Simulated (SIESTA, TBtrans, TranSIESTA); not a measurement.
**Green-function transport: 1 layer of hexagonal BN between Cu(111) leads, 2.1 Å off each face, first of a series**

Aim: the trend of the conductance over a series that starts from 1 layer of hexagonal BN between Cu(111) leads, 2.1 Å off each face. The current runs along the third cell vector; the first and last atoms are layers of the leads.

Program: SIESTA 5.4.2, TranSIESTA 5.4.2 and TBtrans 5.4.2. Level of theory: PBE, numerical atomic orbitals (DZP), PseudoDojo norm-conserving files converted to PSML; Green functions with half-infinite leads, in the first sound run; inputs show where later runs differ. Results are calculated unless marked as measured.

In doubt: a PseudoDojo file used here is known to give poor structures and forces, which bears on pressures, cells, forces and phonons.

### Step 1. The starting structure

The cell holds 15 atoms: 13 Cu, 1 B and 1 N. Cell: a = 2.574 Å, b = 2.574 Å, c = 29.419 Å, α = 90.0°, β = 90.0°, γ = 60.0°. Regions: left electrode layer, 3 atoms (3 Cu); scattering region, 9 atoms (7 Cu, 1 B and 1 N); right electrode layer, 3 atoms (3 Cu). The structure's axis is c.

Coordinates:

```xyz
15
Lattice="2.5739 0.0000 0.0000 1.2869 2.2290 0.0000 0.0000 0.0000 29.4187" Properties=species:S:1:pos:R:3 pbc="T T T"
Cu    0.0000    0.0000    1.0508
Cu    1.2869    0.7430    3.1523
Cu    2.5739    1.4860    5.2539
Cu    0.0000    0.0000    7.3554
Cu    1.2869    0.7430    9.4570
Cu    2.5739    1.4860   11.5586
B     2.5739    1.4860   13.6586
N     0.0000    0.0000   13.6586
Cu    2.5739    1.4860   15.7586
Cu    0.0000    0.0000   17.8601
Cu    1.2869    0.7430   19.9617
Cu    2.5739    1.4860   22.0632
Cu    0.0000    0.0000   24.1648
Cu    1.2869    0.7430   26.2663
Cu    2.5739    1.4860   28.3679
```

### Step 2. The electrode

First the electrode alone: a periodic run of one principal layer, saved for the self-energies. Its Fermi level is the reference for all that follows.

ELEC.fdf

```
SystemLabel ELEC
NumberOfAtoms 3
NumberOfSpecies 3
%block ChemicalSpeciesLabel
  1 29 Cu
  2 5 B
  3 7 N
%endblock ChemicalSpeciesLabel
LatticeConstant 1.0 Ang
%block LatticeVectors
  2.573869 0.000000 0.000000
  1.286934 2.229036 0.000000
  0.000000 0.000000 6.304665
%endblock LatticeVectors
AtomicCoordinatesFormat Ang
%block AtomicCoordinatesAndAtomicSpecies
  0.000000 0.000000 1.050777 1
  1.286934 0.743012 3.152332 1
  2.573869 1.486024 5.253887 1
%endblock AtomicCoordinatesAndAtomicSpecies
XC.Functional GGA
XC.Authors PBE
PAO.BasisSize DZP
PAO.EnergyShift 0.01 Ry
PAO.SplitNorm 0.15
Mesh.Cutoff 300 Ry
ElectronicTemperature 300 K
Spin non-polarized
MaxSCFIterations 200
SCF.MustConverge true
SCF.DM.Tolerance 0.0001
SCF.H.Tolerance 0.001 eV
SCF.Mixer.Method Pulay
SCF.Mixer.Weight 0.05
SCF.Mixer.History 10
WriteMullikenPop 1
%block kgrid.MonkhorstPack
  10 0 0 0.0
  0 10 0 0.0
  0 0 16 0.0
%endblock kgrid.MonkhorstPack
Diag.ParallelOverK true
TS.HS.Save true
TS.DE.Save true
```

On the command line:

```
$ OMP_NUM_THREADS=1 mpirun -n 4 siesta ELEC.fdf > s0.lead.out
```

Log:

```text
[set-up: chosen lines alone; mixer, timer, moment and ruler lines and repeats of a warning are left out throughout]
                           *  WELCOME TO SIESTA  *
reinit: Reading from file ELEC.fdf
reinit: System Label: ELEC
Semicore shell(s) with  8 electrons included in the valence for Cu
%block PAO.Basis                 # Define Basis set
# WARNING: This information might be incomplete!
Cu                    5                    # Species label, number of l-shells
 n=3   0   1                         # n, l, Nzeta
   2.152
   1.000
 n=4   0   2                         # n, l, Nzeta
   6.292      4.520
   1.000      1.000
 n=3   1   1                         # n, l, Nzeta
   2.384
   1.000
 n=4   1   1                         # n, l, Nzeta
   6.292
   1.000
 n=3   2   2                         # n, l, Nzeta
   4.057      2.474
   1.000      1.000
B                     2                    # Species label, number of l-shells
 n=2   0   2                         # n, l, Nzeta
   5.254      3.670
   1.000      1.000
 n=2   1   2 P   1                   # n, l, Nzeta, Polarization, NzetaPol
   6.393      4.475
   1.000      1.000
N                     2                    # Species label, number of l-shells
 n=2   0   2                         # n, l, Nzeta
   3.944      2.617
   1.000      1.000
 n=2   1   2 P   1                   # n, l, Nzeta, Polarization, NzetaPol
   4.781      3.167
   1.000      1.000
%endblock PAO.Basis
siesta: System type = bulk
initatomlists: Number of atoms, orbitals, and projectors:      3    57    54
redata: Spin configuration                          = none
redata: Mesh Cutoff                                 =   300.0000 Ry
redata: Max. number of SCF Iter                     =      200
Total number of electrons:    57.000000
siesta: k-grid: Number of k-points = 860
Attempting to read DM from file... Failed...
InitMesh: MESH = 24 x 24 x 72 = 41472
InitMesh: Mesh cutoff (required, used) =   300.000   320.398 Ry
[...]
iscf     Eharris(eV)        E_KS(eV)     FreeEng(eV)     dDmax    Ef(eV) dHmax(eV)
   scf:    1   -15344.131937   -15433.377579   -15433.385290  1.852031  3.752233 26.736284
   scf:    2   -15457.492676   -15445.823510   -15445.830769  0.358534  2.918923 22.424273
   scf:    3   -15483.107431   -15474.978180   -15474.980257  1.241837 -0.849146  0.224823
   scf:    4   -15474.995008   -15474.990156   -15474.992374  0.023111 -0.817094  0.262112
   scf:    5   -15474.980132   -15474.987189   -15474.989606  0.070566 -0.986134  0.273293
   scf:    6   -15474.995264   -15474.992288   -15474.994626  0.016340 -0.992355  0.074581
   scf:    7   -15474.987157   -15474.990872   -15474.993134  0.008142 -1.040005  0.177979
   scf:    8   -15474.993247   -15474.992580   -15474.994893  0.005737 -1.014231  0.011071
mix: Pulay -- inversion failed, > SVD [rank/size] 4 / 7
   scf:    9   -15474.992582   -15474.992583   -15474.994900  0.000868 -1.014512  0.002954
   scf:   10   -15474.992583   -15474.992583   -15474.994900  0.000024 -1.014362  0.002208
   scf:   11   -15474.992583   -15474.992583   -15474.994900  0.000024 -1.014256  0.002043
   scf:   12   -15474.992583   -15474.992583   -15474.994900  0.000310 -1.012719  0.000623
   scf:   13   -15474.992583   -15474.992584   -15474.994899  0.000277 -1.013174  0.003967
   scf:   14   -15474.992583   -15474.992583   -15474.994900  0.000167 -1.012782  0.000613
   scf:   15   -15474.992583   -15474.992583   -15474.994900  0.000033 -1.012716  0.000002
SCF Convergence by DM+H criterion
max |DM_out - DM_in|         :     0.0000325302
max |H_out - H_in|      (eV) :     0.0000022303
SCF cycle converged after 15 iterations
[...]
siesta: E_KS(eV) =           -15474.9926
[...]
Max    0.000018    constrained
[...]
siesta: Final energy (eV):
siesta:  Band Struct. =   -2094.296909
siesta:       Kinetic =    7095.382599
siesta:       Hartree =    4651.602925
siesta:         Edftu =       0.000000
siesta:       Eso     =       0.000000
siesta:    Ext. field =       0.000000
siesta:         Exch. =   -1806.920002
siesta:         Corr. =     -95.827488
siesta:     Bulk bias =       0.000000
siesta:   Exch.-corr. =   -1902.747491
siesta:  Ion-electron =  -16525.326271
siesta:       Ion-ion =   -8793.904346
siesta:       Ekinion =       0.000000
siesta: D3 dispersion =       0.000000
siesta:         Total =  -15474.992583
siesta:         Fermi =      -1.012716
[...]
WARNING: BASIS_ENTHALPY and BASIS_HARRIS_ENTHALPY files are deprecated. They will be removed in future releases.
[...]
Mulliken Atomic Populations:
Atom #   charge [q] valence [e]  Species
     1    -0.000000   19.000000  Cu
     2     0.000000   19.000000  Cu
     3    -0.000000   19.000000  Cu
--------------------
 Total     0.000000
[...]
Job completed
Job completed
```

It took 15 s on 4 MPI ranks of Arm Neoverse V1, shared host; peak memory 0.68 GiB.

Numbers from this step:

```yaml
free_energy: -15474.9949 eV
fermi_energy: -1.013 eV
orbitals: 57
largest_coupling_past_the_next_principal_layer: 0 eV
```

SIESTA lists orbital radii in bohr. The longest on the lead's atoms, 6.29 bohr, is 3.33 Å, so two such orbitals overlap up to 6.66 Å; the nearest atoms of layers two apart are 8.54 Å apart. The projectors of the pseudopotentials let the Hamiltonian reach a little farther than the overlap.

A principal layer may touch only the next one. The stored Hamiltonian has no element past the next layer.

(Part 1 of 4 ends here.)

[Logs are printed without paths, hosts, clocks, repeated set-up lines and the standing remarks that a program may print on its own settings, such as how far it seeks lower states.]

[Hosts, paths, dates, database ids (printed as entryN), source tags and the programs' standing remarks are cut or masked in the printed files.]

[The hand estimate by Mott's formula is printed only where it lies within 25 % of the full integral.]
